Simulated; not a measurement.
# linear Ag chain: one bond drawn out

Aim: how does the conductance of a linear Ag chain fall as one bond is opened?

Main program and level: unnamed code; DFT PBEsol, plane waves, PAW; relaxation of a chain's period, in the first sound run; inputs show where later runs differ.

## Step 1: Starting point

The cell holds 1 atom: 1 Ag. Cell: a = 7.500 Å, b = 7.500 Å, c = 2.697 Å, α = 90.0°, β = 90.0°, γ = 90.0°. Vacuum lies along a and b. The structure's axis is c.

## Step 2: The relaxed wire

Band widths follow the bond lengths, so the chain is relaxed first. The atoms and the third cell vector are free; the box across stays fixed as vacuum. Moments are seeded so that a magnetic state can form if it lies lower. A Fermi-Dirac smearing is set since the result may be a metal. The pressure printed is a third of the stress's trace over the whole box, vacuum included; only the stress along the axis is relaxed.

input.yaml reads:

```yaml
crystal:
  lattice:
    - [7.5, 0.0, 0.0]
    - [0.0, 7.5, 0.0]
    - [0.0, 0.0, 2.697]
  atoms:
    - { symbol: Ag, position: [0.5, 0.5, 0.0], spin: 0.5 }
magnetization:
  spin_polarized: true
kpoints:
  mp_grid: { grid: [1, 1, 30] }
scf:
  occupations: { method: fermi_dirac, width: 0.05 }
hamiltonian:
  xc: pbesol
relax:
  cell: { fix: [a, b, alpha, beta, gamma] }
  max_steps: 60
```

On the command line:

```sh
$ dft run input.yaml --threads 4 --pin off --max-ram 8192MiB --backend cpu --events-out ev --progress --plain --runs-dir out
```

Numbers of over 12 decimals in the logs are rounded to 6 here.

The log of the run:

```text
Engine: dft, aarch64-unknown-linux-gnu
Pseudopotentials: kind: paw
Pseudopotential: Ag, paw, valence charge 19, recommended cutoff 420 eV (normal), Ag.paw
Functional definition: PBEsol
  exchange = pbesol_x
  correlation = pbesol_c
Crystal: 1 atoms, lattice volume = 151.706 Å³
Basis set: ecut = 420 eV, 3017 PW (Γ), exchange–correlation on 108×108×40 points (8 copies of the dense FFT grid, shifted against one another)
Bands: 14, of which v1, the nominal top of the filled ones, is band 10 counted from 1 (9 counted from 0)
Symmetry: 16 space group operations
Space group: P4/mmm (ITA 123), of the structure as read, at distance tolerance 5.3e-5 Å
Magnetic group: BNS 123.339 (UNI 999), of the structure as read, at distance tolerance 5.3e-5 Å
k-points: 16 of 30
Non-local potential: Ag, projectors of the file, l = 0: 3, l = 1: 2, l = 2: 2, l = 3: 1
PAW form: soft (Blöchl's): semilocal exchange-correlation on the pseudo side does not see the compensation charge
PAW frozen core: Ag, regenerated for the run's functional, and the local potential with it (the file was generated under x = pbe(κ = 0.804, μ = 0.219515), c = pbe(β = 0.066725))
PAW one-centre angular grid: Ag, 590 points (default); XC on 64 Gauss nodes
Initial density: superposition of atomic densities (neutral atoms: chi_scale 0, normalization atom)
Starting moments: Σ|m| = 0.5 μB on 1 of 1 site
Initial wavefunctions: pseudopotential atomic-orbital guess
Functional: x = pbesol(κ = 0.804, μ = 0.123457), c = pbesol(β = 0.046)
iter 1 solved again at ethr=5.35e-4 eV; its pass at ethr=3.10e-3 eV (dr2=1.02e-1 eV) is discarded
SCF iter   1: F=—  HF=-7520.466864 eV  |F-HF|=—  |Δ(HF+E_count)|=         —  Δρ=1.51e-2 (↑1.51e-2 ↓8.20e-3)  dr2=1.05e-1  dr2_m=1.80e-1  M=0.014 μB ∫|m|=0.034 μB  β_m=0.30  ethr=5.35e-4  ⟨swp⟩=1.0  Hψ=2890  notcnv=0
preconditioner: auto → Resta (q_TF=auto, 1.930 Å⁻¹)  ε∞=2.6  [insulator: Δε(μ)=0.199 eV  Ē_g=7.929 eV  σ=0.050 eV  W_gap=0.76  n_scr=20 (ndim 8)  ℏωp=10.0 eV  f_vac=0.721  D(μ)=0.32/eV (n_scr^D=0)  ε∞_Penn≈2.6  vacuum switching on, ρ_ref=4.6e-3 e/Å³]
spin=Collinear: Resta preconditioning applied to the charge; magnetization (m = ρ↑ − ρ↓) channel mixes plain (no charge-response kernel on spin).
SCF iter   2: F=—  HF=-7520.463897 eV  |F-HF|=—  |Δ(HF+E_count)|=   2.97e-3  Δρ=9.29e-3 (↑9.29e-3 ↓7.39e-3)  dr2=1.70e-2  dr2_m=9.32e-2  M=0.009 μB ∫|m|=0.026 μB  β_m=0.30  ethr=5.35e-4  ⟨swp⟩=2.7  Hψ=723  notcnv=0
SCF iter   3: F=—  HF=-7520.471733 eV  |F-HF|=—  |Δ(HF+E_count)|=   7.84e-3  Δρ=6.07e-3 (↑5.84e-3 ↓6.07e-3)  dr2=3.31e-3  dr2_m=4.82e-2  M=0.005 μB ∫|m|=0.020 μB  β_m=0.30  ethr=8.93e-5  ⟨swp⟩=2.1  Hψ=814  notcnv=0
SCF iter   4: F=—  HF=-7520.476923 eV  |F-HF|=—  |Δ(HF+E_count)|=   5.19e-3  Δρ=4.25e-3 (↑4.22e-3 ↓4.25e-3)  dr2=1.25e-4  dr2_m=2.49e-2  M=0.003 μB ∫|m|=0.015 μB  β_m=0.30  ethr=1.74e-5  ⟨swp⟩=3.0  Hψ=746  notcnv=0
SCF iter   5: F=—  HF=-7520.479525 eV  |F-HF|=—  |Δ(HF+E_count)|=   2.60e-3  Δρ=3.06e-3 (↑3.06e-3 ↓3.03e-3)  dr2=6.05e-5  dr2_m=1.29e-2  M=0.002 μB ∫|m|=0.011 μB  β_m=0.30  ethr=6.58e-7  ⟨swp⟩=2.2  Hψ=657  notcnv=0
SCF iter   6: F=—  HF=-7520.480864 eV  |F-HF|=—  |Δ(HF+E_count)|=   1.34e-3  Δρ=2.19e-3 (↑2.19e-3 ↓2.19e-3)  dr2=1.51e-6  dr2_m=6.67e-3  M=0.001 μB ∫|m|=0.009 μB  β_m=0.30  ethr=3.19e-7  ⟨swp⟩=2.0  Hψ=792  notcnv=0
SCF iter   7: F=—  HF=-7520.481543 eV  |F-HF|=—  |Δ(HF+E_count)|=   6.79e-4  Δρ=1.58e-3 (↑1.58e-3 ↓1.58e-3)  dr2=6.81e-7  dr2_m=3.46e-3  M=0.001 μB ∫|m|=0.006 μB  β_m=0.30  ethr=7.94e-9  ⟨swp⟩=3.2  Hψ=890  notcnv=0
Mixer restart at iter 7: flushing history
spin-set hold released at iteration 7 (site moments contracting): the magnetisation degrees of freedom join the quasi-Newton model from the next iteration; the mixer history was flushed
SCF iter   8: F=—  HF=-7520.481891 eV  |F-HF|=—  |Δ(HF+E_count)|=   3.49e-4  Δρ=1.14e-3 (↑1.14e-3 ↓1.14e-3)  dr2=3.89e-7  dr2_m=1.80e-3  M=0.001 μB ∫|m|=0.005 μB  β_m=0.65  ethr=3.58e-9  ⟨swp⟩=3.2  Hψ=957  notcnv=0
SCF iter   9: F=—  HF=-7520.482262 eV  |F-HF|=—  |Δ(HF+E_count)|=   3.71e-4  Δρ=1.48e-5 (↑1.35e-5 ↓1.48e-5)  dr2=1.85e-8  dr2_m=2.76e-7  M=-0.000 μB ∫|m|=0.000 μB  β_m=0.82  ethr=2.05e-9  ⟨swp⟩=3.0  Hψ=932  notcnv=0
SCF iter  10: F=—  HF=-7520.482256 eV  |F-HF|=—  |Δ(HF+E_count)|=   6.24e-6  Δρ=6.11e-6 (↑6.11e-6 ↓3.93e-6)  dr2=9.28e-9  dr2_m=3.41e-8  M=-0.000 μB ∫|m|=0.000 μB  β_m=0.91  ethr=9.72e-11  ⟨swp⟩=4.0  Hψ=1338  notcnv=0
SCF iter  11: F=—  HF=-7520.482256 eV  |F-HF|=—  |Δ(HF+E_count)|=   7.94e-8  Δρ=2.88e-6 (↑2.02e-6 ↓2.88e-6)  dr2=2.96e-8  dr2_m=4.02e-10  M=-0.000 μB ∫|m|=0.000 μB  β_m=0.69  ethr=4.89e-11  ⟨swp⟩=3.5  Hψ=1268  notcnv=0
SCF iter  12: F=—  HF=-7520.482256 eV  |F-HF|=—  |Δ(HF+E_count)|=   8.65e-9  Δρ=2.54e-7 (↑2.54e-7 ↓1.73e-7)  dr2=5.70e-11  dr2_m=5.70e-11  M=-0.000 μB ∫|m|=0.000 μB  β_m=0.85  ethr=4.89e-11  ⟨swp⟩=3.3  Hψ=1215  notcnv=0
SCF iter  13: F=-7520.482256 eV  HF=-7520.482256 eV  |F-HF|=5.46e-12  |Δ(HF+E_count)|=  1.80e-10  Δρ=1.47e-8 (↑1.47e-8 ↓1.33e-8)  dr2=1.61e-12  dr2_m=2.31e-14  M=-0.000 μB ∫|m|=0.000 μB  ethr=1.00e-12  ⟨swp⟩=2.1  Hψ=883  notcnv=0
WARN: the starting moments were not kept: the SCF closed with an absolute magnetisation of 1.6e-7 μB, where they sum to 0.5 μB in size (1 site). That is at most 0.1 of that sum. Measured as dr2_m measures the in/out step, that magnetisation stands 7.0e-15 eV from none, at or under the dr2_threshold of 1.0e-7 eV: it is no larger than a step whose dr2_m would equal this threshold. The system may hold no moment; this SC [...]
SCF 1 converged in 13 iterations: F = -7520.482256 eV  dr2 = 1.61e-12
  greatest PAW one-centre occupation: 1.001 electrons in one spin orbital (limit 2), on the Ag atom at site 0 (counted from 0), in its partial waves of l = 0
relax step   1: F+E_penalty+E_count = -7520.48225614 eV  Δ(F+E_penalty+E_count) = +0.000e0 eV  max|allowed force component| = 0.000e0 eV/Å  Δτ_max = 0.0000 Å  P = -0.478 GPa  Ω = 151.706 Å³  fix = [a, b, alpha, beta, gamma]  reactions: a -0.128, b -0.128 GPa  (13 SCF iters, dr2 threshold 1.00e-7 eV, accepted)
Crystal: 1 atoms, lattice volume = 148.599 Å³
Basis set: ecut = 420 eV, 2929 PW (Γ), exchange–correlation on 108×108×40 points (8 copies of the dense FFT grid, shifted against one another)
Initial density: handed on by an earlier stage of this run
Starting moments: Σ|m| = 0.5 μB on 1 of 1 site; this step starts from the density that it was given
Initial wavefunctions: those handed on with the density
iter 1 solved again at ethr=1.57e-6 eV; its pass at ethr=3.10e-3 eV (dr2=2.98e-4 eV) is discarded
[...]
SCF iter   4: F=—  HF=-7520.505067 eV  |F-HF|=—  |Δ(HF+E_count)|=   6.45e-6  Δρ=7.50e-6 (↑7.50e-6 ↓5.50e-6)  dr2=3.59e-7  dr2_m=2.64e-8  M=0.000 μB ∫|m|=0.000 μB  β_m=0.81  ethr=5.00e-8  ⟨swp⟩=2.4  Hψ=710  notcnv=0
iter 5 did not close the SCF: its close was put off for a magnetic moment that had not settled (scf_convergence_deferred on its scf_iter line)
SCF iter   5: F=-7520.505068 eV  HF=-7520.505068 eV  |F-HF|=1.01e-8  |Δ(HF+E_count)|=   2.17e-7  Δρ=1.86e-6 (↑1.37e-6 ↓1.86e-6)  dr2=1.53e-8  dr2_m=4.21e-10  M=-0.000 μB ∫|m|=0.000 μB  β_m=0.90  ethr=5.26e-10  ⟨swp⟩=4.0  Hψ=1335  notcnv=0
iter 6 did not close the SCF: its close was put off for a magnetic moment that had not settled (scf_convergence_deferred on its scf_iter line)
SCF iter   6: F=-7520.505068 eV  HF=-7520.505068 eV  |F-HF|=1.79e-10  |Δ(HF+E_count)|=   1.37e-8  Δρ=2.50e-7 (↑2.50e-7 ↓1.54e-7)  dr2=1.26e-10  dr2_m=2.39e-11  M=-0.000 μB ∫|m|=0.000 μB  β_m=0.95  ethr=8.05e-11  ⟨swp⟩=2.0  Hψ=1253  notcnv=0
SCF iter   7: F=-7520.505068 eV  HF=-7520.505068 eV  |F-HF|=9.09e-12  |Δ(HF+E_count)|=  2.39e-10  Δρ=2.72e-8 (↑2.01e-8 ↓2.72e-8)  dr2=1.14e-12  dr2_m=3.85e-13  M=-0.000 μB ∫|m|=0.000 μB  ethr=1.00e-12  ⟨swp⟩=1.0  Hψ=1197  notcnv=0
the starting moments were not kept: the SCF closed with an absolute magnetisation of 2.2e-7 μB, where they sum to 0.5 μB in size (1 site). That is at most 0.1 of that sum. Measured as dr2_m measures the in/out step, that magnetisation stands 1.5e-14 eV from none, at or under the dr2_threshold of 1.0e-7 eV: it is no larger than a step whose dr2_m would equal this threshold.
SCF 3 converged in 7 iterations: F = -7520.505068 eV  dr2 = 1.14e-12
relax step   3: F+E_penalty+E_count = -7520.50506757 eV  Δ(F+E_penalty+E_count) = -5.010e-3 eV  max|allowed force component| = 0.000e0 eV/Å  Δτ_max = 0.0000 Å  P = -0.016 GPa  Ω = 145.144 Å³  energy of the carried Pulay correction = +2.547e-4 eV  fix = [a, b, alpha, beta, gamma]  reactions: a -0.129, b -0.129 GPa  (7 SCF iters, dr2 threshold 1.00e-7 eV, accepted)
[...]
relax step   4: F+E_penalty+E_count = -7520.50552797 eV  Δ(F+E_penalty+E_count) = -4.604e-4 eV  max|allowed force component| = 0.000e0 eV/Å  Δτ_max = 0.0000 Å  P = -0.094 GPa  Ω = 146.014 Å³  energy of the carried Pulay correction = +2.205e-4 eV  fix = [a, b, alpha, beta, gamma]  reactions: a -0.129, b -0.129 GPa  (6 SCF iters, dr2 threshold 1.00e-7 eV, accepted)
Basis set: ecut = 420 eV, 2857 PW (Γ), exchange–correlation on 108×108×36 points (8 copies of the dense FFT grid, shifted against one another)
Initial wavefunctions: pseudopotential atomic-orbital guess (no wavefunctions were taken with the density)
iter 1 solved again at ethr=2.69e-7 eV; its pass at ethr=3.10e-3 eV (dr2=5.10e-5 eV) is discarded
SCF iter   1: F=—  HF=-7520.505257 eV  |F-HF|=—  |Δ(HF+E_count)|=         —  Δρ=2.26e-5 (↑2.26e-5 ↓2.26e-5)  dr2=4.58e-7  dr2_m=1.24e-12  M=0.000 μB ∫|m|=0.000 μB  β_m=0.30  ethr=2.69e-7  ⟨swp⟩=3.0  Hψ=3522  notcnv=0
preconditioner: auto → Resta (q_TF=auto, 1.942 Å⁻¹)  ε∞=2.5  [insulator: Δε(μ)=0.345 eV  Ē_g=8.409 eV  σ=0.050 eV  W_gap=0.94  n_scr=20 (ndim 8)  ℏωp=10.2 eV  f_vac=0.732  D(μ)=0.16/eV (n_scr^D=0)  ε∞_Penn≈2.5  vacuum switching on, ρ_ref=5.1e-3 e/Å³]
spin=Collinear: Resta preconditioning applied to the charge; magnetization (m = ρ↑ − ρ↓) channel mixes plain (no charge-response kernel on spin).
SCF iter   2: F=—  HF=-7520.505257 eV  |F-HF|=—  |Δ(HF+E_count)|=   7.80e-7  Δρ=1.51e-5 (↑1.51e-5 ↓1.51e-5)  dr2=1.88e-7  dr2_m=7.14e-13  M=0.000 μB ∫|m|=0.000 μB  β_m=0.51  ethr=2.41e-9  ⟨swp⟩=2.8  Hψ=752  notcnv=0
SCF iter   3: F=—  HF=-7520.505258 eV  |F-HF|=—  |Δ(HF+E_count)|=   2.13e-7  Δρ=3.91e-6 (↑3.91e-6 ↓3.91e-6)  dr2=1.17e-8  dr2_m=6.76e-14  M=0.000 μB ∫|m|=0.000 μB  β_m=0.54  ethr=9.87e-10  ⟨swp⟩=2.6  Hψ=747  notcnv=0
SCF iter   4: F=—  HF=-7520.505258 eV  |F-HF|=—  |Δ(HF+E_count)|=   2.00e-8  Δρ=4.53e-7 (↑4.52e-7 ↓4.53e-7)  dr2=2.48e-10  dr2_m=6.06e-15  M=0.000 μB ∫|m|=0.000 μB  β_m=0.77  ethr=6.17e-11  ⟨swp⟩=2.0  Hψ=751  notcnv=0
SCF iter   5: F=-7520.505258 eV  HF=-7520.505258 eV  |F-HF|=2.73e-12  |Δ(HF+E_count)|=   1.31e-9  Δρ=2.67e-8 (↑2.67e-8 ↓2.66e-8)  dr2=2.11e-12  dr2_m=4.49e-16  M=0.000 μB ∫|m|=0.000 μB  ethr=1.00e-12  ⟨swp⟩=4.0  Hψ=2009  notcnv=0
the starting moments were not kept: the SCF closed with an absolute magnetisation of 3.5e-9 μB, where they sum to 0.5 μB in size (1 site). That is at most 0.1 of that sum. Measured as dr2_m measures the in/out step, that magnetisation stands 3.6e-18 eV from none, at or under the dr2_threshold of 1.0e-11 eV: it is no larger than a step whose dr2_m would equal this threshold.
SCF 5 converged in 5 iterations: F = -7520.505258 eV  dr2 = 2.11e-12
relax step   5: F+E_penalty+E_count = -7520.50525771 eV  Δ(F+E_penalty+E_count) = +2.703e-4 eV  max|allowed force component| = 0.000e0 eV/Å  Δτ_max = 0.0000 Å  P = -0.093 GPa  Ω = 146.014 Å³  fix = [a, b, alpha, beta, gamma]  reactions: a -0.128, b -0.128 GPa  stress off target by 2.18e-2 GPa on what of the cell is left free  SCF on the basis re-selected at this cell (its energy is not comparable with the rows above)  (5 SCF iters)
basis re-selected at this cell: Δ(F+E_penalty+E_count) = +2.703e-4 eV, ΔP = +0.001 GPa vs the last step (what re-selecting the basis moved, of the pressure what is left beyond the Pulay correction that the steps carried, after the strain that the cell walked since its last selection, with what the two solves' SCF thresholds leave and, on support functions, any second-order correction that the steps lacked; it is no measure of the basis error at this ecutwfc). The dense FFT grid was sized anew with the basis: this SCF ran on 54×54×18 points, the steps before it on 54×54×20, so part of this shift can come from that change (see relax.cell in the input reference). [rest of the remark cut]
SCF converged after 5 iterations
Magnetization: 0.0000 μB (9.5000 up, 9.5000 down)
Absolute magnetization: 0.0000 μB (∫|ρ↑−ρ↓|, with the PAW one-centre terms)
Spin contamination: 0.0000 ħ² per cell (⟨S²⟩ above its minimum at these occupations)
Per-site moments (μB) at R_I (Å): [(-3.210754441462245e-10, 1.070771)]
Free energy (F): -7520.505258 eV
Harris-Foulkes:  -7520.505258 eV  (|F-HF|=2.73e-12)
Internal energy: -7520.503416 eV  (E = F + TS)
E sigma→0 (E₀):  -7520.504337 eV
Entropy (-TS):   -0.001842 eV (-1.842 meV/atom)
Fermi energy:    -2.665563 eV
--- Per-component energies (eV) ---
  E_band       = -582.985283
  E_kinetic    = 528.643700
  E_local      = -6218.206772  (includes V_loc(G=0)·N_el)
  E_nonlocal   = 84.638242
  E_hartree    = 2834.395109
  E_xc         = -181.127396
  E_vxc        = -230.806063  (∫ρ·V_xc dr)
  E_paw        = -3837.313316  (= ΣΔE_a)
  E_vpaw       = -416.045019  (= ΣTr[D̂ρ^β])
  E_aug_tail   = 0.000296  (compensation charges beyond the density's cutoff)
  E_ewald      = -731.856018
  E_core_change = 0.322739  (= ΣΔE_core)
  E_smearing   = -0.001842  (= −TS)
  E_closure    = 0.000000  (closes the sum)
  Σ components = -7520.505258   (vs F -7520.505258, Δ=0.00e0)
--- Forces (eV/Å), atoms counted from 1 ---
  atom   1  Ag     0.00000000     0.00000000     0.00000000
  max |Σ_I F_I| component: 1.01e-28 eV/Å
--- Stress (GPa, compression-positive) ---
       -0.128194      -0.000000       0.000000
       -0.000000      -0.128194      -0.000000
        0.000000      -0.000000      -0.021792
  P = ⅓ Tr σ = -0.0927 GPa (-0.927 kbar)
--- Relaxed structure (4 steps of the walk, 4 accepted, 1 SCFs on fresh bases) ---
  F+E_penalty+E_count = -7520.50525771 eV   max|allowed force component| = 0.000e0 eV/Å   (the final SCF, on the basis selected at the relaxed cell)
  cell:  # Å, volume = 146.0143 Å³
    - [7.5, 0, 0]
    - [0, 7.5, 0]
    - [0, 0, 2.595809]
  atoms:
    - { symbol: Ag, position: [0.5, 0.5, 0.0] }
```

Wall time 5.3 s (4 threads of Arm Neoverse V2, shared host); peak memory 0.4 GiB; 19 s of CPU time.

The steps of the relaxation:

```
step  energy less that of the first step (eV)  largest force component (eV/Å)  pressure (GPa)  volume (Å³)
   1                                   0.0000                          0.0000           -0.48       151.71
   2                                  -0.0178                          0.0000           -0.29       148.60
   3                                  -0.0228                          0.0000           -0.02       145.14
   4                                  -0.0233                          0.0000           -0.09       146.01
  5*                                  -0.0230                          0.0000           -0.09       146.01
```

Relaxation steps marked * repeat the geometry before them on a plane-wave basis chosen anew for their cell, so energy and pressure can jump there.

```csv
cell as run,before,after,change
c (Å),2.697,2.596,-3.8 %
```

The relaxed structure:

```xyz
1
Lattice="7.5000 0.0000 0.0000 0.0000 7.5000 0.0000 0.0000 0.0000 2.5958" Properties=species:S:1:pos:R:3
Ag    3.7500    3.7500    0.0000
```

This step gave:

```
energy at zero smearing    : -7520.5043 eV
cell length along the wire : 2.596 Å
```

The cell's length comes to 2.596 Å with no moment.

(Part 1 of 4 ends here.)

[Logs are printed without paths, hosts, clocks, repeated set-up lines and the standing remarks that a program may print on its own settings, such as how far it seeks lower states.]

[Hosts, paths, dates, database ids (printed as entryN), source tags and the programs' standing remarks are cut or masked in the printed files.]
